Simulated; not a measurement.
# Simulated STM of 1 layer of MgS on Cu(100), part 3 of 4

What would an STM show on 1 layer of MgS on Cu(100) at several biases?

Plane-wave DFT, PBE-D3(BJ), built-in PAW (the session's first sound run).

So far, work function, upper face (eV): step 2 (relaxing the slab) 3.79; step 3 (images and spectra) 3.78.

## Step 4: Another functional: hamiltonian.xc = "rpbe"

This step: plane-wave DFT, RPBE, built-in PAW; Tersoff-Hamann images, but for the change named below.

The geometry is kept and the functional is RPBE; other changes against the main runs: but for the change named below files and no dispersion term, which doesn't act on the electrons.

Input file input.yaml:

```yaml
crystal:
  lattice:
    - [3.67695526, 0.0, 0.0]
    - [0.0, 3.67695526, 0.0]
    - [0.0, 0.0, 25.015]
  atoms:
    - { symbol: Cu, position: [0.0, 0.5, 0.3397961223] }
    - { symbol: Cu, position: [0.5, 0.0, 0.3397961223] }
    - { symbol: Cu, position: [0.0, 0.0, 0.4119528283] }
    - { symbol: Cu, position: [0.5, 0.5, 0.4119528283] }
    - { symbol: Cu, position: [0.0, 0.5, 0.4810551329] }
    - { symbol: Cu, position: [0.5, 0.0, 0.4810551329] }
    - { symbol: Cu, position: [0.0, 0.0, 0.5432473562] }
    - { symbol: Cu, position: [0.5, 0.5, 0.5585590216] }
    - { symbol: S, position: [0.5, 0.5, 0.653872477] }
    - { symbol: Mg, position: [0.0, 0.0, 0.6448550267] }
kpoints:
  mp_grid: { grid: [16, 16, 1] }
hamiltonian:
  xc: rpbe
scf:
  occupations: { method: fermi_dirac, width: 0.05 }
  convergence: { dr2_threshold: 1.0e-09 }
  n_extra_bands: 22
efield:
  axis: 3
  dipole_correction: true
  ramp_position: 0.97
  ramp_width: 0.06
output:
  band_densities: [{ e_range: [-0.7, 0] }, { e_range: [0, 0.7] }]
  write_potential: true
  write_density: true
  volumetric_format: npy
```

Launch:

```bash
dft run input.yaml --threads 4 --pin off --max-ram 6144MiB --backend cpu --events-out ev --progress --plain --runs-dir out
```

Numbers of over 12 decimals in the logs are rounded to 6 here.

The program printed:

```text
[...]
Crystal: 10 atoms, lattice volume = 338.203 Å³
Basis set: ecut = 420 eV, 6611 PW (Γ)
Bands: 106, of which v1, the nominal top of the filled ones, is band 84 counted from 1 (83 counted from 0)
Symmetry: 8 space group operations
[...]
k-points: 45 of 256
[...]
SCF iter   1: F=—  HF=-55875.350775 eV  |F-HF|=—  |Δ(HF+E_count)|=         —  Δρ=6.04e-3  dr2=8.39e-2  ethr=1.77e-3  p=0.061 e·Å  D=3.25e-2 V/Å  ΔV_dip=-0.81 eV  dr2_dipole=2.27e-3  V_vac-E_F(+/−)=3.55/4.36 eV  ⟨swp⟩=7.0  Hψ=19943  notcnv=0  defer=408
[...]
SCF iter  15: F=-55875.349235 eV  HF=-55875.349235 eV  |F-HF|=9.09e-10  |Δ(HF+E_count)|=  4.73e-10  Δρ=3.70e-7  dr2=6.32e-10  ethr=1.00e-12  p=0.053 e·Å  D=2.81e-2 V/Å  ΔV_dip=-0.70 eV  dr2_dipole=1.84e-10  V_vac-E_F(+/−)=3.64/4.34 eV  ⟨swp⟩=15.4  Hψ=19556  notcnv=0
SCF 1 converged in 15 iterations: F = -55875.349235 eV  dr2 = 6.32e-10
[...]
SCF converged after 15 iterations
Free energy (F): -55875.349235 eV
[...]
Internal energy: -55875.317296 eV  (E = F + TS)
E sigma→0 (E₀):  -55875.333266 eV
Entropy (-TS):   -0.031940 eV (-3.194 meV/atom)
Fermi energy:    3.147152 eV
Dipole field:    D = 0.028108 V/Å  (p = 0.052535 e·Å, saw-weighted, corrected)
Work function:   Φ+ = 3.6395 eV   Φ− = 4.3426 eV
[...]
--- Band table (eV; the first three rows and the last of 45) ---
  k-point 0: bands = [... 80 lower, 1.6855, 1.7269, 2.0788, 3.3401, 4.3759, 5.2962, 5.2962, 6.2852, ... 18 higher]
  k-point 1: bands = [... 80 lower, 1.6957, 1.7399, 2.0473, 3.4209, 4.4945, 4.9780, 5.3963, 6.2888, ... 18 higher]
  k-point 2: bands = [... 80 lower, 1.6972, 1.9121, 1.9658, 3.6195, 4.2533, 4.7921, 5.6789, 6.0324, ... 18 higher]
  k-point 44: bands = [... 80 lower, 2.3452, 2.7881, 2.7881, 2.8522, 2.9511, 2.9511, 3.0902, 3.0960, ... 18 higher]
--- Band densities, each state counted as filled ---
  window                                       electrons  max residual (eV)  cut levels
  e_range: [-0.7, 0]                            2.195312             3.1e-6           0
  e_range: [0, 0.7]                             1.765625             4.9e-4           0
```

Wall time 67 s (4 threads of Arm Neoverse V2, shared host); peak memory 2.1 GiB.

Numbers from this step:

| Item | Value |
| --- | --- |
| energy at zero smearing | -55875.3333 eV |
| work function, upper face | 3.639 eV |
| work function, lower face | 4.343 eV |
| dipole along the normal | 0.05254 e·Å |
| decay constant at -0.7 V | 1.177 Å⁻¹ |
| decay constant at +0.7 V | 0.8883 Å⁻¹ |
| step between the vacuum levels | -0.7031 eV |

Tip height over the top atom over a1 and a2. Constant current at the density 5.586e-05 e/Å^3, sample bias -0.7 V.

Ten even steps from '0' (2.55 Å) to '9' (3.27 Å):
```
0001122344445544443221100
0001223344555555443322100
0112233455556655554332211
1122334556666666655433221
2223345566777777665543322
2233455677778877776554332
3334556777888888777655433
3445567788889988887765544
4445667788999999887766544
4455677889999999988776554
4455677889999999988776554
4556678899999999998876655
4556678899999999998876655
4455677889999999988776554
4455677889999999988776554
4445667788999999887766544
3445567788889988887765544
3334556777888888777655433
2233455677778877776554332
2223345566777777665543322
1122334556666666655433221
0112233455556655554332211
0001223344555555443322100
0001122344445544443221100
0000122334444444433221000
```
Columns: a1 from 0 to 0.96; rows upwards: a2 from 0 to 0.96.

Tip height over the top atom over a1 and a2. Constant current at the density 1.240e-04 e/Å^3, sample bias +0.7 V.

Values in Å, 12 rows by 16 columns, each cell a mean:
```
3.024 3.023 3.017 3.009 2.997 2.984 2.974 2.966 2.964 2.969 2.977 2.989 3.002 3.012 3.020 3.023
3.017 3.016 3.012 3.007 3.000 2.991 2.984 2.980 2.978 2.981 2.986 2.994 3.002 3.009 3.014 3.016
3.003 3.003 3.003 3.003 3.002 3.000 2.999 2.997 2.997 2.998 2.999 3.001 3.002 3.003 3.004 3.003
2.986 2.987 2.992 2.998 3.003 3.008 3.011 3.013 3.013 3.013 3.010 3.006 3.001 2.996 2.990 2.987
2.970 2.973 2.982 2.993 3.004 3.013 3.020 3.024 3.024 3.022 3.018 3.010 3.000 2.989 2.978 2.972
2.961 2.966 2.977 2.990 3.004 3.016 3.023 3.028 3.029 3.027 3.021 3.012 2.999 2.985 2.972 2.964
2.964 2.969 2.979 2.991 3.004 3.015 3.022 3.027 3.028 3.025 3.020 3.011 2.999 2.987 2.974 2.967
2.977 2.980 2.986 2.995 3.003 3.011 3.016 3.019 3.020 3.018 3.015 3.008 3.001 2.992 2.983 2.978
2.994 2.995 2.998 3.000 3.003 3.004 3.005 3.006 3.006 3.006 3.005 3.004 3.002 2.999 2.997 2.995
3.011 3.010 3.008 3.005 3.001 2.996 2.992 2.989 2.988 2.990 2.993 2.998 3.002 3.006 3.009 3.010
3.022 3.020 3.015 3.008 2.999 2.987 2.979 2.972 2.971 2.974 2.981 2.991 3.002 3.011 3.017 3.021
3.026 3.024 3.018 3.009 2.997 2.983 2.971 2.963 2.961 2.966 2.975 2.988 3.001 3.013 3.021 3.025
```
Columns: a1 from 0 to 0.96; rows upwards: a2 from 0 to 0.96.

The work function comes to 3.64 eV, -0.14 eV from the first level.

## Step 5: Another functional: hamiltonian.xc = "r2scan"

This step: plane-wave DFT, r2SCAN, built-in PAW; Tersoff-Hamann images, but for the change named below.

The geometry is kept and the functional is r2SCAN; other changes against the main runs: but for the change named below files, cutoff 420 → 500 and no dispersion term, which doesn't act on the electrons.

input.yaml: that of step 4 with these lines changed.

```diff
@@ -19,3 +19,3 @@
 hamiltonian:
-  xc: rpbe
+  xc: r2scan
 scf:
```

The program printed:

```text
[...]
Crystal: 10 atoms, lattice volume = 338.203 Å³
Basis set: ecut = 500 eV, 8579 PW (Γ), exchange–correlation on 108×108×768 points (64 copies of the dense FFT grid, shifted against one another)
Bands: 106, of which v1, the nominal top of the filled ones, is band 84 counted from 1 (83 counted from 0)
Symmetry: 8 space group operations
[...]
k-points: 45 of 256
[...]
SCF iter   1: F=—  HF=-55882.181170 eV  |F-HF|=—  |Δ(HF+E_count)|=         —  Δρ=2.40e-2  dr2=1.23e0  dr2_τ=1.27e-2  ethr=1.77e-3  p=0.061 e·Å  D=3.25e-2 V/Å  ΔV_dip=-0.81 eV  dr2_dipole=3.17e-3  V_vac-E_F(+/−)=3.97/4.78 eV  ⟨swp⟩=7.2  Hψ=20160  notcnv=0  defer=411
[...]
SCF iter  22: F=-55882.057040 eV  HF=-55882.057040 eV  |F-HF|=7.28e-10  |Δ(HF+E_count)|=  3.93e-10  Δρ=2.28e-7  dr2=2.99e-10  dr2_τ=6.15e-13  ethr=1.00e-12  p=0.053 e·Å  D=2.84e-2 V/Å  ΔV_dip=-0.71 eV  dr2_dipole=2.67e-12  V_vac-E_F(+/−)=3.81/4.52 eV  ⟨swp⟩=5.0  Hψ=14201  notcnv=0
SCF 1 converged in 22 iterations: F = -55882.057040 eV  dr2 = 2.99e-10
[...]
SCF converged after 22 iterations
an eigenvalue changed by more than its tolerance at an iteration that met the thresholds in force, so the SCF went on 2 times, its first undamped step at iteration 19: the last check found none over its tolerance
Free energy (F): -55882.057040 eV
[...]
Internal energy: -55882.027029 eV  (E = F + TS)
E sigma→0 (E₀):  -55882.042034 eV
Entropy (-TS):   -0.030011 eV (-3.001 meV/atom)
Fermi energy:    2.924338 eV
Dipole field:    D = 0.028369 V/Å  (p = 0.053022 e·Å, saw-weighted, corrected)
Work function:   Φ+ = 3.8091 eV   Φ− = 4.5188 eV
[...]
--- Band table (eV; the first three rows and the last of 45) ---
  k-point 0: bands = [... 80 lower, 1.3784, 1.4031, 1.7859, 3.1986, 4.4039, 5.1810, 5.1810, 6.5203, ... 18 higher]
  k-point 1: bands = [... 80 lower, 1.3860, 1.4386, 1.7538, 3.2753, 4.5204, 4.8512, 5.2839, 6.4871, ... 18 higher]
  k-point 2: bands = [... 80 lower, 1.3881, 1.6287, 1.6702, 3.4691, 4.0978, 4.8120, 5.5750, 6.0185, ... 18 higher]
  k-point 44: bands = [... 80 lower, 2.0958, 2.5480, 2.5480, 2.6200, 2.7372, 2.7372, 2.8538, 2.8591, ... 18 higher]
--- Band densities, each state counted as filled ---
  window                                       electrons  max residual (eV)  cut levels
  e_range: [-0.7, 0]                            2.164062             2.7e-6           0
  e_range: [0, 0.7]                             1.734375             2.1e-4           0
```

Elapsed: 3.1 min, on 4 threads; peak memory 3 GiB; 12 min of CPU time.

Numbers from this step:

- energy at zero smearing: -55882.0420 eV
- work function, upper face: 3.809 eV
- work function, lower face: 4.519 eV
- dipole along the normal: 0.05302 e·Å
- decay constant at -0.7 V: 1.234 Å⁻¹
- decay constant at +0.7 V: 0.9441 Å⁻¹
- step between the vacuum levels: -0.7096 eV

Tip height over the top atom over a1 and a2. Constant current at the density 4.298e-05 e/Å^3, sample bias -0.7 V.

Ten even steps from '_' (2.59 Å) to '@' (3.26 Å):
```
________..::::----====================----::::..______
______....::::----======++++++++======----::::....____
____....::::----====++++++++++++++++====----::::....__
......::::----==++++++************++++++==----::::....
..::::::--====++++********************++++====--::::::
::::::----==++++****################****++++==----::::
::------==++++****######%%%%%%%%######****++++==------
------==++++****####%%%%%%%%%%%%%%%%####****++++==----
--======++****####%%%%%%@@@@@@@@%%%%%%####****++======
======++++**####%%%%%%@@@@@@@@@@@@%%%%%%####**++++====
======++****####%%%%@@@@@@@@@@@@@@@@%%%%####****++====
====++++****##%%%%@@@@@@@@@@@@@@@@@@@@%%%%##****++++==
====++++****##%%%%@@@@@@@@@@@@@@@@@@@@%%%%##****++++==
====++++****##%%%%@@@@@@@@@@@@@@@@@@@@%%%%##****++++==
====++++****##%%%%@@@@@@@@@@@@@@@@@@@@%%%%##****++++==
======++****####%%%%@@@@@@@@@@@@@@@@%%%%####****++====
======++++**####%%%%%%@@@@@@@@@@@@%%%%%%####**++++====
--======++****####%%%%%%@@@@@@@@%%%%%%####****++======
------==++++****####%%%%%%%%%%%%%%%%####****++++==----
::------==++++****######%%%%%%%%######****++++==------
::::::----==++++****################****++++==----::::
..::::::--====++++********************++++====--::::::
......::::----==++++++************++++++==----::::....
____....::::----====++++++++++++++++====----::::....__
______....::::----======++++++++======----::::....____
________..::::----====================----::::..______
________....::::----================----::::....______
```
Columns: a1 from 0 to 0.963; rows upwards: a2 from 0 to 0.963.

Tip height over the top atom over a1 and a2. Constant current at the density 8.037e-05 e/Å^3, sample bias +0.7 V.

Ten even steps from '0' (2.970 Å) to '9' (3.030 Å):
```
998876543210000001234567889
888776543221000012234567788
887766543221111112234566778
777665544322222222344556677
666655544433333333444555666
555555544444444444444555555
444444455555555555555444444
333344455556666665555444333
222234455667777776655443222
112223455677888877655432221
001123456778999987765432110
000123456789999998765432100
000123456789999998765432100
000123456789999998765432100
000123456789999998765432100
001123456778999987765432110
112223455677888877655432221
222234455667777776655443222
333344455556666665555444333
444444455555555555555444444
555555544444444444444555555
666655544433333333444555666
777665544322222222344556677
887766543221111112234566778
888776543221000012234567788
998876543210000001234567889
998876543210000001234567889
```
Columns: a1 from 0 to 0.963; rows upwards: a2 from 0 to 0.963.

The work function comes to 3.81 eV, +0.03 eV from the first level.

## Step 6: A changed input

This step: plane-wave DFT, PBE-D3(BJ), built-in PAW; Tersoff-Hamann images.

A run with a changed input: it repeats the earlier run that gave the images with kpoints.mp_grid.grid from [16, 16, 1] to [4, 4, 1]; its output block differs too.

input.yaml: that of step 5 with these lines changed.

```diff
@@ -17,5 +17,6 @@
 kpoints:
-  mp_grid: { grid: [16, 16, 1] }
+  mp_grid: { grid: [4, 4, 1] }
 hamiltonian:
-  xc: r2scan
+  xc: pbe
+  dispersion: d3bj
 scf:
```

The program printed:

```text
[...]
Crystal: 10 atoms, lattice volume = 338.203 Å³
Basis set: ecut = 420 eV, 6611 PW (Γ)
Bands: 106, of which v1, the nominal top of the filled ones, is band 84 counted from 1 (83 counted from 0)
Symmetry: 8 space group operations
[...]
k-points: 6 of 16
[...]
SCF iter   1: F=—  HF=-55831.337438 eV  |F-HF|=—  |Δ(HF+E_count)|=         —  Δρ=2.72e-3  dr2=3.30e-2  ethr=1.77e-3  p=0.061 e·Å  D=3.25e-2 V/Å  ΔV_dip=-0.81 eV  dr2_dipole=5.20e-5  V_vac-E_F(+/−)=3.68/4.49 eV  ⟨swp⟩=7.3  Hψ=2711  notcnv=0  defer=55
[...]
SCF iter  15: F=-55831.344881 eV  HF=-55831.344881 eV  |F-HF|=1.50e-9  |Δ(HF+E_count)|=   7.55e-9  Δρ=4.60e-7  dr2=6.47e-10  ethr=1.00e-12  p=0.055 e·Å  D=2.93e-2 V/Å  ΔV_dip=-0.73 eV  dr2_dipole=4.66e-13  V_vac-E_F(+/−)=3.78/4.51 eV  ⟨swp⟩=14.3  Hψ=2812  notcnv=0
SCF 1 converged in 15 iterations: F = -55831.344881 eV  dr2 = 6.47e-10
[...]
SCF converged after 15 iterations
Free energy (F): -55831.344881 eV
[...]
Internal energy: -55831.315331 eV  (E = F + TS)
E sigma→0 (E₀):  -55831.330106 eV
Entropy (-TS):   -0.029550 eV (-2.955 meV/atom)
Fermi energy:    2.986317 eV
Dipole field:    D = 0.029306 V/Å  (p = 0.054775 e·Å, saw-weighted, corrected)
Work function:   Φ+ = 3.7775 eV   Φ− = 4.5106 eV
[...]
--- Band table (eV; the first three rows and the last of 6) ---
  k-point 0: bands = [... 80 lower, 1.5546, 1.6088, 1.9635, 3.1735, 4.1797, 5.1654, 5.1654, 6.2809, ... 18 higher]
  k-point 1: bands = [... 80 lower, 1.5514, 1.6469, 2.2128, 2.5320, 3.8666, 4.3235, 5.4465, 5.8415, ... 18 higher]
  k-point 2: bands = [... 80 lower, 1.5348, 1.5712, 1.8081, 2.1574, 2.9479, 3.7922, 5.2778, 6.4929, ... 18 higher]
  k-point 5: bands = [... 80 lower, 2.2011, 2.6659, 2.6659, 2.7241, 2.8210, 2.8210, 2.9682, 2.9740, ... 18 higher]
--- Band densities, each state counted as filled ---
  window                                       electrons  max residual (eV)  cut levels
  e_range: [-0.7, 0]                            2.125000             4.8e-6           0
  e_range: [0, 0.7]                             1.750000             4.1e-5           0
```

The job ended after 7.4 s (4 threads; peak memory 1 GiB).

```tsv
quantity	this run	earlier run	difference
work function, upper face (eV)	3.777	3.780	-0.0023
work function, lower face (eV)	4.511	4.520	-0.0096
dipole along the normal (e·Å)	0.05477	0.05532	-5.4e-4
decay constant at -0.7 V (Å⁻¹)	1.157	1.199	-0.042
corrugation at -0.7 V, setpoint from 3 Å (Å)	0.3545	0.6873	-0.33
decay constant at +0.7 V (Å⁻¹)	0.9270	0.9177	0.0093
corrugation at +0.7 V, setpoint from 3 Å (Å)	0.1917	0.07758	0.11
```

What moves beyond 0.01 in its unit (for the dipole 0.5 % and 5e-5 e·Å, for corrugations under 0.1 Å a tenth of their size): corrugation at -0.7 V, setpoint from 3 Å (-0.333 Å), corrugation at +0.7 V, setpoint from 3 Å (+0.114 Å), decay constant at -0.7 V (-0.042 Å⁻¹) and dipole along the normal (-0.000542 e·Å).

The change shows in the results, which are not taken further.

(Continued in part 4 of 4.)

[Logs are printed without paths, hosts, clocks, repeated set-up lines and the standing remarks that a program may print on its own settings, such as how far it seeks lower states.]

[Hosts, paths, dates, database ids (printed as entryN), source tags and the programs' standing remarks are cut or masked in the printed files.]
